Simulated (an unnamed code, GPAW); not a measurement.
# A 6-layer slab of Ir(111): converging a work function, part 2 of 3

Aim: the settings at which the work function of a 6-layer slab of Ir(111) stops moving.

GPAW 26.7.0 and the unnamed code; unnamed-code plane waves; slab in vacuum with a dipole correction, relaxation (the session's first sound run).

So far, upper work function (eV): step 2 (relaxation) 5.49.

## 3. Plane waves, PBE

With the geometry fixed, the planar mean of the potential gives the vacuum level on each side.

This step: GPAW, PAW setups; slab in vacuum (GPAW 26.7.0).

run.py reads:

```python
import json
import numpy as np
from ase import Atoms
from gpaw import GPAW, PW

slab = Atoms(
    ['Ir', 'Ir', 'Ir', 'Ir', 'Ir', 'Ir'],
    positions=[
        [1.35765, 0.78384, 7.00000],
        [2.71529, 1.56767, 9.21703],
        [0.00000, 0.00000, 11.43405],
        [1.35765, 0.78384, 13.69174],
        [2.71529, 1.56767, 15.92429],
        [0.00000, -0.00000, 18.12314]],
    cell=[[2.71529, 0.0, 0.0], [1.35765, 2.35151, 0.0], [0.0, 0.0, 25.08513]],
    pbc=[True, True, False])

slab.calc = GPAW(mode=PW(400), xc='PBE', kpts={'size': (13, 13, 1), 'gamma': True},
                 occupations={'name': 'fermi-dirac', 'width': 0.1}, nbands='140%',
                 convergence={'density': 1e-05}, maxiter=200,
                 poissonsolver={'dipolelayer': 'xy'},
                 symmetry={'tolerance': 1e-3}, txt='slab.txt')
result = {}
energy = slab.get_potential_energy()
fermi = slab.calc.get_fermi_level()
v = slab.calc.get_electrostatic_potential().mean((0, 1)) - fermi
n = slab.calc.get_pseudo_density().mean((0, 1))
L = slab.cell[2, 2]
z = np.arange(len(v)) * L / len(v)
low, high = slab.positions[:, 2].min(), slab.positions[:, 2].max()
below, above = np.interp([low - 4.8, high + 4.8], z, v)
slopes = [np.interp(x, z, np.gradient(v, z)) for x in (low - 4.8, high + 4.8)]
eps = np.array([[slab.calc.get_eigenvalues(k, s) for k in range(len(slab.calc.get_ibz_k_points()))]
                for s in range(slab.calc.get_number_of_spins())]) - fermi
top, bottom = eps[eps < 0].max(), eps[eps > 0].min()
dipole = slab.get_dipole_moment()[2]
print(f'energy {energy:.4f} eV, Fermi level {fermi:.4f} eV, dipole {dipole:.5f} e A')
print(f'potential 4.8 A off the faces, from the Fermi level: lower {below:.4f} eV, upper {above:.4f} eV')
print(f'slope of the potential there: lower {slopes[0]:.5f}, upper {slopes[1]:.5f} eV/A')
print(f'nearest levels on the mesh: {top:.4f} and {bottom:.4f} eV')
print('magnetic moment', round(slab.get_magnetic_moment(), 3))
result.update(energy=energy, fermi=fermi, dipole=dipole, below=below, above=above, slopes=slopes, edges=[top, bottom],
              z=z.tolist(), v=v.tolist(), n=n.tolist(), positions=slab.positions.tolist(),
              forces=slab.get_forces(apply_constraint=False).tolist(), moments=slab.get_magnetic_moments().tolist())
json.dump(result, open('result.json', 'w'))
```

Launch:

```console
$ OMP_NUM_THREADS=1 OPENBLAS_NUM_THREADS=2 python run.py
```

The program printed:

```text
energy -54.2704 eV, Fermi level 5.3024 eV, dipole 0.00031 e A
potential 4.8 A off the faces, from the Fermi level: lower 5.4836 eV, upper 5.4817 eV
slope of the potential there: lower -0.00054, upper 0.00075 eV/A
nearest levels on the mesh: -0.0381 and 0.0264 eV
magnetic moment 0.0
```

This step gave:

- dipole along the normal: 3.14e-4 e·Å
- levels nearest the Fermi level on the mesh: -0.03805, 0.02643 eV from the Fermi level
- upper work function: 5.482 eV
- lower work function: 5.484 eV

The electrostatic potential energy of an electron (without an applied field's), less the Fermi level, planar mean oscillates, so the rows of the table below give means over windows of 2.25 Å about each position, cut where the curve ends. Its maxima inside the range that stand out by 2 % of the span (Å: eV): 8.0: -1.84, 10.3: -2.04, 12.5: -1.62, 14.8: -1.89, 17.0: -1.96. Its minima: 7.0: -30.9, 9.2: -31.4, 11.4: -31.2, 13.7: -31.4, 15.9: -31.3, 18.1: -30.8.

Table of electrostatic potential energy of an electron (without an applied field's), less the Fermi level, planar mean by z; means over each step:

```csv
z (Å),"electrostatic potential energy of an electron (without an applied field's), less the Fermi level, planar mean (eV)"
1.12,5.48
3.38,5.47
5.62,-0.787
7.88,-14.8
10.12,-15.1
12.38,-14.5
14.62,-14.9
16.88,-15.2
19.12,-6.52
21.38,5.44
23.62,5.48
```

Pseudo valence density, planar mean against z:

z (Å), pseudo valence density, planar mean (e/Å³) and a bar:
```
      3.0       0.00 
      3.5       0.00 
      4.0       0.00 
      4.5       0.00 
      5.0       0.01 
      5.5       0.06 #
      6.0       0.24 ###
      6.5       0.92 ############
      7.0       2.17 #############################
      7.5       0.94 #############
      8.0       0.41 #####
      8.5       0.57 ########
      9.0       1.84 #########################
      9.5       1.62 ######################
     10.0       0.51 #######
     10.5       0.42 ######
     11.0       1.14 ###############
     11.5       2.24 ##############################
     12.0       0.81 ###########
     12.5       0.37 #####
     13.0       0.60 ########
     13.5       1.89 #########################
     14.0       1.52 ####################
     14.5       0.49 #######
     15.0       0.42 ######
     15.5       1.14 ###############
     16.0       2.13 #############################
     16.5       0.76 ##########
     17.0       0.40 #####
     17.5       0.71 ##########
     18.0       2.08 ############################
     18.5       1.31 ##################
     19.0       0.34 #####
     19.5       0.08 #
     20.0       0.02 
     20.5       0.01 
     21.0       0.00 
     21.5       0.00 
     22.0       0.00
```

Force by atom:

```csv
atom,x (eV/Å),y (eV/Å),z (eV/Å),size
Ir1,0.000,0.000,0.182,0.182
Ir2,0.000,0.000,-0.277,0.277
Ir3,0.000,0.000,0.106,0.106
Ir4,0.000,0.000,0.012,0.012
Ir5,0.000,0.000,-0.002,0.002
Ir6,0.000,0.000,-0.026,0.026
```

The potential is flat to 7.5e-4 eV/Å where it is read, so the vacuum is wide enough. The geometry is the other program's minimum; here the largest force on a free atom is 0.026 eV/Å.

## 4. Cutoff 200

The cutoff limits how sharply the smooth valence waves can vary, which tells mostly near the atoms.

Changes to run.py since step 3:

```diff
@@ -17,3 +17,3 @@
 
-slab.calc = GPAW(mode=PW(400), xc='PBE', kpts={'size': (13, 13, 1), 'gamma': True},
+slab.calc = GPAW(mode=PW(200), xc='PBE', kpts={'size': (13, 13, 1), 'gamma': True},
                  occupations={'name': 'fermi-dirac', 'width': 0.1}, nbands='140%',
```

The program printed:

```text
energy -50.5854 eV, Fermi level 5.3610 eV, dipole 0.00030 e A
potential 4.8 A off the faces, from the Fermi level: lower 5.5083 eV, upper 5.5073 eV
slope of the potential there: lower -0.00028, upper 0.00093 eV/A
nearest levels on the mesh: -0.0358 and 0.0306 eV
magnetic moment 0.0
```

The run finished. A setting was moved off its sound value on purpose, so it serves as a test and not as the result.

The fault put into the input: a cutoff under that of the base run: the energy of the cell lies 3.7 eV from the base value (ecut = 200).

Side by side:

```csv
quantity,this run,sound run,difference
upper work function (eV),5.5073,5.4817,0.0255
lower work function (eV),5.5083,5.4836,0.0248
```

## 5. Cutoff 300

The cutoff limits how sharply the smooth valence waves can vary, which tells mostly near the atoms.

Changes to run.py since step 4:

```diff
@@ -17,3 +17,3 @@
 
-slab.calc = GPAW(mode=PW(200), xc='PBE', kpts={'size': (13, 13, 1), 'gamma': True},
+slab.calc = GPAW(mode=PW(300), xc='PBE', kpts={'size': (13, 13, 1), 'gamma': True},
                  occupations={'name': 'fermi-dirac', 'width': 0.1}, nbands='140%',
```

The program printed:

```text
energy -53.2360 eV, Fermi level 5.3127 eV, dipole 0.00032 e A
potential 4.8 A off the faces, from the Fermi level: lower 5.4899 eV, upper 5.4875 eV
slope of the potential there: lower -0.00093, upper 0.00097 eV/A
nearest levels on the mesh: -0.0363 and 0.0167 eV
magnetic moment 0.0
```

The run finished. A setting was moved off its sound value on purpose, so it serves as a test and not as the result.

The fault put into the input: a cutoff under that of the base run: the energy of the cell lies 1.0 eV from the base value (ecut = 300).

Side by side:

```csv
quantity,this run,sound run,difference
upper work function (eV),5.4875,5.4817,0.00573
lower work function (eV),5.4899,5.4836,0.00632
```

## 6. Cutoff 700: ecut = 700

The cutoff limits how sharply the smooth valence waves can vary, which tells mostly near the atoms.

Changes to run.py since step 5:

```diff
@@ -17,3 +17,3 @@
 
-slab.calc = GPAW(mode=PW(300), xc='PBE', kpts={'size': (13, 13, 1), 'gamma': True},
+slab.calc = GPAW(mode=PW(700), xc='PBE', kpts={'size': (13, 13, 1), 'gamma': True},
                  occupations={'name': 'fermi-dirac', 'width': 0.1}, nbands='140%',
```

The program printed:

```text
energy -54.5371 eV, Fermi level 5.3015 eV, dipole 0.00030 e A
potential 4.8 A off the faces, from the Fermi level: lower 5.4843 eV, upper 5.4825 eV
slope of the potential there: lower -0.00053, upper 0.00053 eV/A
nearest levels on the mesh: -0.0380 and 0.0232 eV
magnetic moment 0.0
```

Numbers from this step:

```
dipole along the normal                    : 2.97e-4 e·Å
levels nearest the Fermi level on the mesh : -0.03795, 0.02323 eV from the Fermi level
```

The electrostatic potential energy of an electron (without an applied field's), less the Fermi level, planar mean oscillates, so the rows of the table below give means over windows of 2.23 Å about each position, cut where the curve ends. Its maxima inside the range that stand out by 2 % of the span (Å: eV): 8.1: -1.77, 10.3: -2.03, 12.5: -1.61, 14.8: -1.85, 17.0: -1.98. Its minima: 7.0: -30.8, 9.3: -31.4, 11.4: -31.4, 13.7: -31.3, 15.9: -31.4, 18.2: -30.5.

The electrostatic potential energy of an electron (without an applied field's), less the Fermi level, planar mean by z; means over each step:

```csv
z (Å),"electrostatic potential energy of an electron (without an applied field's), less the Fermi level, planar mean (eV)"
1.11,5.48
3.34,5.47
5.57,-0.0304
7.80,-14.6
10.03,-15.0
12.26,-14.5
14.49,-14.8
16.72,-15.0
18.95,-8.92
21.18,5.42
23.41,5.48
```

Table of pseudo valence density, planar mean by z:

```csv
z (Å),"pseudo valence density, planar mean (e/Å³)"
3.0,6.1e-5
3.5,2.4e-4
4.0,9.4e-4
4.5,0.00369
5.0,0.0145
5.5,0.0577
6.0,0.240
6.5,0.929
7.0,2.22
7.5,0.934
8.0,0.399
8.5,0.566
9.0,1.83
9.5,1.61
10.0,0.511
10.5,0.416
11.0,1.11
11.5,2.19
12.0,0.794
12.5,0.368
13.0,0.586
13.5,1.92
14.0,1.53
14.5,0.490
15.0,0.419
15.5,1.14
16.0,2.22
16.5,0.768
17.0,0.398
17.5,0.705
18.0,2.10
18.5,1.28
19.0,0.334
19.5,0.0825
20.0,0.0208
20.5,0.00521
21.0,0.00131
21.5,3.4e-4
22.0,8.7e-5
```

Force by atom:

```csv
atom,x (eV/Å),y (eV/Å),z (eV/Å),size
Ir1,0.000,0.000,0.188,0.188
Ir2,0.000,0.000,-0.277,0.277
Ir3,0.000,0.000,0.105,0.105
Ir4,0.000,0.000,0.013,0.013
Ir5,0.000,0.000,-0.001,0.001
Ir6,0.000,0.000,-0.029,0.029
```

The upper face's work function is 5.482 eV, against 5.482 eV in the first plane-wave PBE run at this geometry.

## 7. K mesh 4×4

The mesh in the plane samples the bands: a metal's Fermi level needs it dense, and band edges must lie on it.

Changes to run.py since step 6:

```diff
@@ -17,3 +17,3 @@
 
-slab.calc = GPAW(mode=PW(700), xc='PBE', kpts={'size': (13, 13, 1), 'gamma': True},
+slab.calc = GPAW(mode=PW(400), xc='PBE', kpts={'size': (4, 4, 1), 'gamma': True},
                  occupations={'name': 'fermi-dirac', 'width': 0.1}, nbands='140%',
```

The program printed:

```text
energy -55.7845 eV, Fermi level 5.2270 eV, dipole 0.00035 e A
potential 4.8 A off the faces, from the Fermi level: lower 5.5363 eV, upper 5.5338 eV
slope of the potential there: lower -0.00071, upper 0.00077 eV/A
nearest levels on the mesh: -0.0229 and 0.0201 eV
magnetic moment 0.0
```

The run finished with changed settings (kpts = [4, 4]); it serves as a test.

Side by side:

```csv
quantity,this run,sound run,difference
upper work function (eV),5.5338,5.4817,0.0521
lower work function (eV),5.5363,5.4836,0.0527
```

The two runs differ clearly in the lower work function: 5.54 eV against 5.48 eV.

## 8. K mesh 8×8

The mesh in the plane samples the bands: a metal's Fermi level needs it dense, and band edges must lie on it.

Changes to run.py since step 7:

```diff
@@ -17,3 +17,3 @@
 
-slab.calc = GPAW(mode=PW(400), xc='PBE', kpts={'size': (4, 4, 1), 'gamma': True},
+slab.calc = GPAW(mode=PW(400), xc='PBE', kpts={'size': (8, 8, 1), 'gamma': True},
                  occupations={'name': 'fermi-dirac', 'width': 0.1}, nbands='140%',
```

The program printed:

```text
energy -54.1462 eV, Fermi level 5.3209 eV, dipole 0.00036 e A
potential 4.8 A off the faces, from the Fermi level: lower 5.4843 eV, upper 5.4814 eV
slope of the potential there: lower -0.00058, upper 0.00064 eV/A
nearest levels on the mesh: -0.0132 and 0.0022 eV
magnetic moment 0.0
```

The run finished with changed settings (kpts = [8, 8]); it serves as a test.

Side by side:

```csv
quantity,this run,sound run,difference
upper work function (eV),5.4814,5.4817,-3.1e-4
lower work function (eV),5.4843,5.4836,7.2e-4
```

## 9. K mesh 20×20: kpts = [20, 20]

The mesh in the plane samples the bands: a metal's Fermi level needs it dense, and band edges must lie on it.

Changes to run.py since step 8:

```diff
@@ -17,3 +17,3 @@
 
-slab.calc = GPAW(mode=PW(400), xc='PBE', kpts={'size': (8, 8, 1), 'gamma': True},
+slab.calc = GPAW(mode=PW(400), xc='PBE', kpts={'size': (20, 20, 1), 'gamma': True},
                  occupations={'name': 'fermi-dirac', 'width': 0.1}, nbands='140%',
```

The program printed:

```text
energy -54.2811 eV, Fermi level 5.2830 eV, dipole 0.00035 e A
potential 4.8 A off the faces, from the Fermi level: lower 5.4993 eV, upper 5.4970 eV
slope of the potential there: lower -0.00063, upper 0.00045 eV/A
nearest levels on the mesh: -0.0012 and 0.0077 eV
magnetic moment 0.0
```

This step gave:

```
dipole along the normal                    : 3.46e-4 e·Å
levels nearest the Fermi level on the mesh : -0.001193, 0.007728 eV from the Fermi level
upper work function                        : 5.497 eV
lower work function                        : 5.499 eV
```

The upper face's work function is 5.497 eV, against 5.482 eV in the first plane-wave PBE run at this geometry.

## 10. Scheme Methfessel-Paxton of order 0 (Gaussian), smearing 0.2

Smearing changes the occupations near the Fermi level, and with them the level itself. Smearing helps the SCF of a metal converge, but it blurs occupations at band edges near the Fermi level.

Changes to run.py since step 9:

```diff
@@ -17,4 +17,4 @@
 
-slab.calc = GPAW(mode=PW(400), xc='PBE', kpts={'size': (20, 20, 1), 'gamma': True},
-                 occupations={'name': 'fermi-dirac', 'width': 0.1}, nbands='140%',
+slab.calc = GPAW(mode=PW(400), xc='PBE', kpts={'size': (13, 13, 1), 'gamma': True},
+                 occupations={'name': 'methfessel-paxton', 'width': 0.2}, nbands='140%',
                  convergence={'density': 1e-05}, maxiter=200,
```

The program printed:

```text
energy -54.2684 eV, Fermi level 5.3045 eV, dipole 0.00031 e A
potential 4.8 A off the faces, from the Fermi level: lower 5.4814 eV, upper 5.4797 eV
slope of the potential there: lower -0.00059, upper 0.00067 eV/A
nearest levels on the mesh: -0.0406 and 0.0251 eV
magnetic moment 0.0
```

This step gave:

```
dipole along the normal                    : 3.12e-4 e·Å
levels nearest the Fermi level on the mesh : -0.04059, 0.02510 eV from the Fermi level
upper work function                        : 5.480 eV
lower work function                        : 5.481 eV
```

(Part 2 of 3 ends here.)

[Logs are printed without paths, hosts, clocks, repeated set-up lines and the standing remarks that a program may print on its own settings, such as how far it seeks lower states.]

[Hosts, paths, dates, database ids (printed as entryN), source tags and the programs' standing remarks are cut or masked in the printed files.]
